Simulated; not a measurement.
**AlCl3 monolayer in a perpendicular field**

Wanted: the out-of-plane response of the AlCl3 monolayer. A positive field points along +c.

Program: an electronic-structure code. Level of theory: plane-wave DFT, PBE-D3(BJ), built-in PAW. Results are calculated unless marked as measured.

## 1. The starting structure

The cell holds 8 atoms: 6 Cl and 2 Al. Cell: a = 5.563 Å, b = 5.563 Å, c = 36.037 Å, α = 90.0°, β = 90.0°, γ = 120.0°. Vacuum lies along c.

## 2. Relaxing the slab

The starting cell is a guess, so the in-plane lattice and the atoms are relaxed first, with the slab cut off from its images along the normal.

File input.yaml:

```yaml
crystal:
  lattice:
    - [5.56325, 0.0, 0.0]
    - [-2.781625, 4.8179158276, 0.0]
    - [0.0, 0.0, 36.0368419994]
  atoms:
    - { symbol: Cl, position: [0.64, 0.0, 0.4648021045] }
    - { symbol: Cl, position: [0.0, 0.64, 0.4648021045] }
    - { symbol: Cl, position: [0.36, 0.36, 0.4648021045] }
    - { symbol: Al, position: [0.3333333333, 0.6666666667, 0.5] }
    - { symbol: Al, position: [0.6666666667, 0.3333333333, 0.5] }
    - { symbol: Cl, position: [0.36, 0.0, 0.5351978955] }
    - { symbol: Cl, position: [0.0, 0.36, 0.5351978955] }
    - { symbol: Cl, position: [0.64, 0.64, 0.5351978955] }
  periodic: [true, true, false]
kpoints:
  mp_grid: { grid: [6, 6, 1] }
hamiltonian:
  xc: pbe
  dispersion: d3bj
scf:
  occupations: { method: fermi_dirac, width: 0.05 }
  convergence: { dr2_threshold: 1.0e-09 }
relax:
  f_tol: 0.004
  max_steps: 90
  cell: {}
output:
  write_potential: true
  write_density: true
  volumetric_format: npy
```

Launch:

```console
dft run input.yaml --threads 2 --pin off --max-ram 3072MiB --backend cpu --events-out ev --progress --plain --runs-dir out
```

Numbers of over 12 decimals in the logs are rounded to 6 here.

What it wrote:

```text
Warning: relax.cell: scf.convergence.dr2_threshold = 1e-9 eV is looser than the 5.08995194429e-10 eV advised for a relaxation that steers and ends on the stress (1e-10 eV for each atom of the cell: 8, times the square of relax.cell.stress_2d_tol = 0.05 N/m over 12.5 Å (the atoms' height at the walk's start and 5 Å past either face), 3.988e-2 GPa, over a crystal's default 0.05). What an SCF threshold leaves in a stress goes as its square root, and in the free energy as the threshold itself, and one threshold admits the most on a small cell: [figures from the program's tests cut] Set scf.convergence.dr2_threshold to 5.08995194429e-10 eV or tighter. [rest of the remark cut]
Engine: dft, aarch64-unknown-linux-gnu
Pseudopotentials: kind: paw
Pseudopotential: Cl, paw, valence charge 7, recommended cutoff 420 eV (normal), Cl.paw
Pseudopotential: Al, paw, valence charge 3, recommended cutoff 420 eV (normal), Al.paw
Functional definition: PBE
  parameter kappa = 0.804
  parameter beta = 0.066725
  exchange = pbe_x(kappa = kappa, mu = beta*pi^2/3)
  correlation = pbe_c(beta = beta)
Crystal: 8 atoms, lattice volume = 965.905 Å³
Basis set: ecut = 420 eV, 18901 PW (Γ), exchange–correlation on 80×80×486 points (8 copies of the dense FFT grid, shifted against one another)
Bands: 32, of which v1, the nominal top of the filled ones, is band 24 counted from 1 (23 counted from 0)
Symmetry: 12 space group operations
Space group: P-31m (ITA 162), of the structure as read, at distance tolerance 9.9e-5 Å
k-points: 7 of 36
Non-local potential: Cl, projectors of the file, l = 0: 2, l = 1: 2, l = 2: 2
Non-local potential: Al, projectors of the file, l = 0: 2, l = 1: 2, l = 2: 1
PAW form: soft (Blöchl's): semilocal exchange-correlation on the pseudo side does not see the compensation charge
PAW one-centre angular grid: Cl, 110 points (default); XC on 64 Gauss nodes
PAW one-centre angular grid: Al, 110 points (default); XC on 64 Gauss nodes
Initial density: superposition of atomic densities (neutral atoms: chi_scale 0, normalization atom), corrected by the library's trained network
Initial wavefunctions: pseudopotential atomic-orbital guess
Functional: x = pbe(κ = 0.804, μ = 0.219515), c = pbe(β = 0.066725)
SCF iter   1: F=—  HF=-7563.962723 eV  |F-HF|=—  |Δ(HF+E_count)|=         —  Δρ=5.71e-4  dr2=1.90e-3  ethr=1.77e-3  ⟨swp⟩=18.0  Hψ=2089  notcnv=0  defer=2
preconditioner: auto → Resta (q_TF=auto, 1.654 Å⁻¹)  ε∞=1.4  [insulator: Δε(μ)=6.161 eV  Ē_g=12.989 eV  σ=0.050 eV  W_gap=1.00  n_scr=84 (ndim 8)  ℏωp=8.3 eV  f_vac=0.814  D(μ)=0.00/eV (n_scr^D=0)  ε∞_Penn≈1.4  vacuum switching on, ρ_ref=1.2e-2 e/Å³]
SCF iter   2: F=—  HF=-7563.957362 eV  |F-HF|=—  |Δ(HF+E_count)|=   5.36e-3  Δρ=2.82e-4  dr2=4.29e-4  ethr=3.96e-6  ⟨swp⟩=3.9  Hψ=721  notcnv=0  defer=12
SCF iter   3: F=—  HF=-7563.957527 eV  |F-HF|=—  |Δ(HF+E_count)|=   1.66e-4  Δρ=6.15e-5  dr2=7.18e-5  ethr=8.93e-7  ⟨swp⟩=2.4  Hψ=466  notcnv=0  defer=12
SCF iter   4: F=—  HF=-7563.957496 eV  |F-HF|=—  |Δ(HF+E_count)|=   3.14e-5  Δρ=2.59e-5  dr2=7.18e-6  ethr=1.50e-7  ⟨swp⟩=2.7  Hψ=426  notcnv=0  defer=12
SCF iter   5: F=—  HF=-7563.957510 eV  |F-HF|=—  |Δ(HF+E_count)|=   1.44e-5  Δρ=9.74e-6  dr2=6.44e-7  ethr=1.50e-8  ⟨swp⟩=2.4  Hψ=384  notcnv=0  defer=12
SCF iter   6: F=—  HF=-7563.957738 eV  |F-HF|=—  |Δ(HF+E_count)|=   2.27e-4  Δρ=1.75e-6  dr2=2.92e-8  ethr=1.34e-9  ⟨swp⟩=3.1  Hψ=495  notcnv=0  defer=20
SCF iter   7: F=—  HF=-7563.957738 eV  |F-HF|=—  |Δ(HF+E_count)|=   1.71e-8  Δρ=3.53e-7  dr2=1.40e-9  ethr=6.08e-11  ⟨swp⟩=3.4  Hψ=505  notcnv=0  defer=20
SCF iter   8: F=-7563.957738 eV  HF=-7563.957738 eV  |F-HF|=1.33e-9  |Δ(HF+E_count)|=   9.18e-9  Δρ=7.29e-8  dr2=4.83e-11  ethr=2.08e-12  ⟨swp⟩=10.3  Hψ=1692  notcnv=0
SCF 1 converged in 8 iterations: F = -7563.957738 eV  dr2 = 4.83e-11
  greatest PAW one-centre occupation: 0.913 electrons in one spin orbital (limit 2), on the Cl atom at site 7 (counted from 0), in its partial waves of l = 0
relax step   1: F+E_penalty+E_count = -7563.95773762 eV  Δ(F+E_penalty+E_count) = +0.000e0 eV  max|allowed force component| = 1.747e0 eV/Å  Δτ_max = 0.0000 Å  P = +9.986 N/m  Ω = 965.905 Å³  fix = [c, alpha, beta]  reactions: c +0.000 N/m  (8 SCF iters, accepted)
Crystal: 8 atoms, lattice volume = 1030.693 Å³
Basis set: ecut = 420 eV, 20269 PW (Γ), exchange–correlation on 80×80×486 points (8 copies of the dense FFT grid, shifted against one another)
Initial density: handed on by an earlier stage of this run
Initial wavefunctions: those handed on with the density
iter 1 solved again at ethr=4.92e-4 eV; its pass at ethr=3.10e-3 eV (dr2=2.36e-1 eV) is discarded
SCF iter   1: F=—  HF=-7565.183590 eV  |F-HF|=—  |Δ(HF+E_count)|=         —  Δρ=2.96e-3  dr2=2.30e-1  ethr=4.92e-4  ⟨swp⟩=2.4  Hψ=1723  notcnv=0
preconditioner: auto → Resta (q_TF=auto, 1.636 Å⁻¹)  ε∞=1.4  [insulator: Δε(μ)=5.892 eV  Ē_g=12.531 eV  σ=0.050 eV  W_gap=1.00  n_scr=84 (ndim 8)  ℏωp=8.0 eV  f_vac=0.815  D(μ)=0.00/eV (n_scr^D=0)  ε∞_Penn≈1.4  vacuum switching on, ρ_ref=1.1e-2 e/Å³]
SCF iter   2: F=—  HF=-7565.116581 eV  |F-HF|=—  |Δ(HF+E_count)|=   6.70e-2  Δρ=1.11e-3  dr2=1.93e-2  ethr=4.80e-4  ⟨swp⟩=4.3  Hψ=589  notcnv=0  defer=5
SCF iter   3: F=—  HF=-7565.111414 eV  |F-HF|=—  |Δ(HF+E_count)|=   5.17e-3  Δρ=4.70e-4  dr2=1.64e-3  ethr=4.01e-5  ⟨swp⟩=2.3  Hψ=430  notcnv=0  defer=8
SCF iter   4: F=—  HF=-7565.111242 eV  |F-HF|=—  |Δ(HF+E_count)|=   1.72e-4  Δρ=1.34e-4  dr2=1.66e-4  ethr=3.41e-6  ⟨swp⟩=3.3  Hψ=510  notcnv=0  defer=8
SCF iter   5: F=—  HF=-7565.111254 eV  |F-HF|=—  |Δ(HF+E_count)|=   1.12e-5  Δρ=2.87e-5  dr2=6.52e-6  ethr=3.45e-7  ⟨swp⟩=2.6  Hψ=415  notcnv=0  defer=8
SCF iter   6: F=—  HF=-7565.111170 eV  |F-HF|=—  |Δ(HF+E_count)|=   8.36e-5  Δρ=6.63e-6  dr2=2.58e-7  ethr=1.36e-8  ⟨swp⟩=2.4  Hψ=418  notcnv=0  defer=8
SCF iter   7: F=—  HF=-7565.111408 eV  |F-HF|=—  |Δ(HF+E_count)|=   2.38e-4  Δρ=1.05e-6  dr2=1.01e-8  ethr=5.37e-10  ⟨swp⟩=3.4  Hψ=526  notcnv=0  defer=8
SCF iter   8: F=-7565.111408 eV  HF=-7565.111408 eV  |F-HF|=3.10e-10  |Δ(HF+E_count)|=   1.18e-8  Δρ=1.72e-7  dr2=2.93e-10  ethr=2.08e-12  ⟨swp⟩=11.1  Hψ=1827  notcnv=0
SCF 2 converged in 8 iterations: F = -7565.111408 eV  dr2 = 2.93e-10
  greatest PAW one-centre occupation: 0.911 electrons in one spin orbital (limit 2), on the Cl atom at site 7 (counted from 0), in its partial waves of l = 0
[...]
SCF iter   6: F=—  HF=-7565.340427 eV  |F-HF|=—  |Δ(HF+E_count)|=   2.37e-4  Δρ=2.71e-6  dr2=7.06e-8  ethr=4.22e-9  ⟨swp⟩=2.3  Hψ=380  notcnv=0  defer=6
SCF iter   7: F=—  HF=-7565.340427 eV  |F-HF|=—  |Δ(HF+E_count)|=   6.58e-8  Δρ=5.83e-7  dr2=2.32e-9  ethr=1.47e-10  ⟨swp⟩=3.0  Hψ=470  notcnv=0  defer=6
SCF iter   8: F=-7565.340427 eV  HF=-7565.340427 eV  |F-HF|=2.20e-10  |Δ(HF+E_count)|=   5.43e-9  Δρ=7.84e-8  dr2=6.63e-11  ethr=2.08e-12  ⟨swp⟩=10.0  Hψ=1646  notcnv=0
SCF 3 converged in 8 iterations: F = -7565.340427 eV  dr2 = 6.63e-11
  greatest PAW one-centre occupation: 0.910 electrons in one spin orbital (limit 2), on the Cl atom at site 7 (counted from 0), in its partial waves of l = 0
relax step   3: F+E_penalty+E_count = -7565.34042749 eV  Δ(F+E_penalty+E_count) = -2.290e-1 eV  max|allowed force component| = 1.683e-1 eV/Å  Δτ_max = 0.0150 Å  P = +0.753 N/m  Ω = 1087.214 Å³  energy of the carried Pulay correction = -1.619e-3 eV  fix = [c, alpha, beta]  reactions: c +0.000 N/m  (8 SCF iters, accepted)
[...]
relax step   4: F+E_penalty+E_count = -7565.35175142 eV  Δ(F+E_penalty+E_count) = -1.132e-2 eV  max|allowed force component| = 7.335e-2 eV/Å  Δτ_max = 0.0299 Å  P = +0.024 N/m  Ω = 1103.386 Å³  energy of the carried Pulay correction = -1.820e-3 eV  fix = [c, alpha, beta]  reactions: c +0.000 N/m  (7 SCF iters, accepted)
[...]
relax step   5: F+E_penalty+E_count = -7565.35504801 eV  Δ(F+E_penalty+E_count) = -3.297e-3 eV  max|allowed force component| = 3.533e-3 eV/Å  Δτ_max = 0.0166 Å  P = -0.043 N/m  Ω = 1105.138 Å³  energy of the carried Pulay correction = -1.842e-3 eV  fix = [c, alpha, beta]  reactions: c -0.000 N/m  (6 SCF iters, accepted)
Initial wavefunctions: pseudopotential atomic-orbital guess (no wavefunctions were taken with the density)
iter 1 solved again at ethr=8.02e-7 eV; its pass at ethr=3.10e-3 eV (dr2=3.85e-4 eV) is discarded
SCF iter   1: F=—  HF=-7565.359287 eV  |F-HF|=—  |Δ(HF+E_count)|=         —  Δρ=5.22e-5  dr2=3.38e-6  ethr=8.02e-7  ⟨swp⟩=6.3  Hψ=2838  notcnv=0
preconditioner: auto → Resta (q_TF=auto, 1.618 Å⁻¹)  ε∞=1.4  [insulator: Δε(μ)=5.525 eV  Ē_g=12.246 eV  σ=0.050 eV  W_gap=1.00  n_scr=96 (ndim 8)  ℏωp=7.7 eV  f_vac=0.814  D(μ)=0.00/eV (n_scr^D=0)  ε∞_Penn≈1.4  vacuum switching on, ρ_ref=1.1e-2 e/Å³]
SCF iter   2: F=—  HF=-7565.359791 eV  |F-HF|=—  |Δ(HF+E_count)|=   5.05e-4  Δρ=2.63e-5  dr2=7.77e-7  ethr=7.03e-9  ⟨swp⟩=3.1  Hψ=515  notcnv=0
SCF iter   3: F=—  HF=-7565.359969 eV  |F-HF|=—  |Δ(HF+E_count)|=   1.78e-4  Δρ=3.60e-6  dr2=1.29e-7  ethr=1.62e-9  ⟨swp⟩=2.3  Hψ=464  notcnv=0  defer=1
SCF iter   4: F=—  HF=-7565.359975 eV  |F-HF|=—  |Δ(HF+E_count)|=   5.39e-6  Δρ=7.47e-7  dr2=3.58e-9  ethr=2.69e-10  ⟨swp⟩=3.3  Hψ=450  notcnv=0  defer=1
iter 5 met the thresholds in force, and the SCF goes on: an eigenvalue changes by 1.50 meV, over its tolerance of 1.01 meV (output.eigenvalues, Limitations)
SCF iter   5: F=-7565.359975 eV  HF=-7565.359975 eV  |F-HF|=1.29e-8  |Δ(HF+E_count)|=   2.47e-7  Δρ=1.31e-7  dr2=8.67e-11  ethr=2.08e-12  ⟨swp⟩=23.7  Hψ=2224  notcnv=0
iter 6 met the thresholds in force, and the SCF goes on: an eigenvalue changes by 1.01 meV, over its tolerance of 1.00 meV (output.eigenvalues, Limitations)
SCF iter   6: F=-7565.359975 eV  HF=-7565.359975 eV  |F-HF|=5.03e-9  |Δ(HF+E_count)|=   7.90e-9  Δρ=2.97e-8  dr2=7.90e-12  ethr=1.00e-12  ⟨swp⟩=6.4  Hψ=1335  notcnv=0
Mixer restart at iter 6: flushing history
SCF iter   7: F=-7565.359975 eV  HF=-7565.359975 eV  |F-HF|=2.73e-11  |Δ(HF+E_count)|=   5.06e-9  Δρ=2.14e-8  dr2=1.01e-11  ethr=1.00e-12  ⟨swp⟩=6.9  Hψ=1279  notcnv=0
SCF 6 converged in 7 iterations: F = -7565.359975 eV  dr2 = 1.01e-11
relax step   6: F+E_penalty+E_count = -7565.35997509 eV  Δ(F+E_penalty+E_count) = -4.927e-3 eV  max|allowed force component| = 3.771e-3 eV/Å  Δτ_max = 0.0000 Å  P = -0.013 N/m  Ω = 1105.138 Å³  fix = [c, alpha, beta]  reactions: c -0.000 N/m  stress off target by 1.27e-2 N/m on what of the cell is left free  SCF on the basis re-selected at this cell (its energy is not comparable with the rows above)  (7 SCF iters)
basis re-selected at this cell: Δ(F+E_penalty+E_count) = -4.927e-3 eV, ΔP = +0.030 N/m vs the last step (what re-selecting the basis moved, of the pressure what is left beyond the Pulay correction that the steps carried, after the strain that the cell walked since its last selection, with what the two solves' SCF thresholds leave and, on support functions, any second-order correction that the steps lacked; it is no m [...]
SCF converged after 7 iterations
an eigenvalue changed by more than its tolerance at an iteration that met the thresholds in force, so the SCF went on 2 times, its first undamped step at iteration 6: the last check found none over its tolerance
Free energy (F): -7565.359975 eV
Harris-Foulkes:  -7565.359975 eV  (|F-HF|=2.73e-11)
Internal energy: -7565.359975 eV  (E = F + TS)
E sigma→0 (E₀):  -7565.359975 eV
Fermi energy:    -5.128461 eV
--- Per-component energies (eV) ---
  E_band       = -605.436558
  E_kinetic    = 1018.832302
  E_local      = -52092.108255  (includes V_loc(G=0)·N_el)
  E_nonlocal   = 188.597474
  E_hartree    = 25529.668342
  E_xc         = -723.990493
  E_vxc        = -792.661192  (∫ρ·V_xc dr)
  E_paw        = -4889.419917  (= ΣΔE_a)
  E_vpaw       = 12.565854  (= ΣTr[D̂ρ^β])
  E_aug_tail   = 0.000539  (compensation charges beyond the density's cutoff)
  E_ewald      = 23404.314079
  E_disp       = -1.254045  (pairwise vdW)
  E_smearing   = -0.000000  (= −TS)
  E_closure    = 0.000000  (closes the sum)
  Σ components = -7565.359975   (vs F -7565.359975, Δ=0.00e0)
--- Forces (eV/Å), atoms counted from 1 ---
  atom   1  Cl    -0.00377088     0.00000000    -0.00294866
  atom   2  Cl     0.00188544    -0.00326568    -0.00294866
  atom   3  Cl     0.00188544     0.00326568    -0.00294866
  atom   4  Al     0.00000000    -0.00000000     0.00000000
  atom   5  Al     0.00000000     0.00000000     0.00000000
  atom   6  Cl     0.00377088     0.00000000     0.00294866
  atom   7  Cl    -0.00188544     0.00326568     0.00294866
  atom   8  Cl    -0.00188544    -0.00326568     0.00294866
  max |Σ_I F_I| component: 2.04e-17 eV/Å
--- 2D stress c σ (N/m, compression-positive) ---
       -0.012714      -0.000000       0.000000
        0.000000      -0.012714       0.000000
        0.000000       0.000000      -0.000000
  P = ½ c Tr σ = -0.0127 N/m
--- Band table (eV; the first three rows and the last of 7) ---
  k-point 0: bands = [... 20 lower, -8.0540, -8.0540, -7.9577, -7.9577, -2.3235, -2.2350, -0.6894 (-0.6894°), -0.2641 (-0.2653°), ... 4 higher]
  k-point 1: bands = [... 20 lower, -8.3643, -8.1529, -8.0388, -7.9576, -2.2714, -2.0349, -0.4192 (-0.4192°), -0.3296 (-0.3297°), ... 4 higher]
  k-point 2: bands = [... 20 lower, -8.3751, -8.1690, -8.1029, -8.0223, -2.2810, -1.8205, -0.2224 (-0.2224°), -0.0650 (-0.0651°), ... 4 higher]
  k-point 6: bands = [... 20 lower, -8.4765, -8.1938, -7.9973, -7.9973, -2.2278, -2.2278, -0.2720, -0.2720, ... 4 higher]
  ° read free of the cell's end (the report's vacuum.weakly_bound_levels)
--- Relaxed structure (5 steps of the walk, 5 accepted, 1 SCFs on fresh bases) ---
  F+E_penalty+E_count = -7565.35997509 eV   max|allowed force component| = 3.771e-3 eV/Å   (the final SCF, on the basis selected at the relaxed cell)
  cell:  # Å, volume = 1105.1380 Å³
    - [5.950721, 0.0, 0]
    - [-2.975360, 5.153475, 0]
    - [0, 0, 36.0368419994]
  atoms:
    - { symbol: Cl, position: [0.642063, 1.8002841249721978e-19, 0.462963] }
    - { symbol: Cl, position: [-5.551115123125783e-17, 0.642063, 0.462963] }
    - { symbol: Cl, position: [0.357937, 0.357937, 0.462963] }
    - { symbol: Al, position: [0.333333, 0.666667, 0.5] }
    - { symbol: Al, position: [0.666667, 0.333333, 0.5] }
    - { symbol: Cl, position: [0.357937, 1.8002841249722243e-19, 0.537037] }
    - { symbol: Cl, position: [0, 0.357937, 0.537037] }
    - { symbol: Cl, position: [0.642063, 0.642063, 0.537037] }
```

It took 48 s on 2 threads of Arm Neoverse V2, shared host; peak memory 1.2 GiB; 94 s of CPU time.

Step by step:

| step | energy less that of the first step (eV) | largest force component (eV/Å) | volume (Å³) |
| --- | --- | --- | --- |
| 1 | 0.0000 | 1.7466 | 965.91 |
| 2 | -1.1537 | 0.5832 | 1030.69 |
| 3 | -1.3827 | 0.1683 | 1087.21 |
| 4 | -1.3940 | 0.0733 | 1103.39 |
| 5 | -1.3973 | 0.0035 | 1105.14 |
| 6* | -1.4022 | 0.0038 | 1105.14 |

Relaxation steps marked * repeat the geometry before them on a plane-wave basis chosen anew for their cell, so energy and pressure can jump there.

Forces are held to the 12 operations that the run works with; a distortion that breaks them can't arise in this run.

| cell as run | before | after | change |
| --- | --- | --- | --- |
| a (Å) | 5.563 | 5.951 | +7.0 % |
| b (Å) | 5.563 | 5.951 | +7.0 % |

The atoms that moved most (Å, along periodic axes as changes of fractional coordinates times the final cell, across vacuum about the mean position):

| atom | dx | dy | dz | length |
| --- | --- | --- | --- | --- |
| Cl1 | 0.012 | 0.000 | -0.066 | 0.067 |
| Cl2 | -0.006 | 0.011 | -0.066 | 0.067 |
| Cl3 | -0.006 | -0.011 | -0.066 | 0.067 |
| Cl8 | 0.006 | 0.011 | 0.066 | 0.067 |
| Cl7 | 0.006 | -0.011 | 0.066 | 0.067 |
| Cl6 | -0.012 | 0.000 | 0.066 | 0.067 |

This step gave:

- gap on the k-mesh: 5.525 eV

The lattice constant a goes from 5.563 to 5.951 Å.

(Continued in part 2 of 3.)

[Logs are printed without paths, hosts, clocks, repeated set-up lines and the standing remarks that a program may print on its own settings, such as how far it seeks lower states.]

[Hosts, paths, dates, database ids (printed as entryN), source tags and the programs' standing remarks are cut or masked in the printed files.]

[Maps of the electrostatic potential energy from the program leave out the sawtooth potential of an applied field or a dipole correction, so their vacuum need not be flat; planar profiles and work functions include it.]
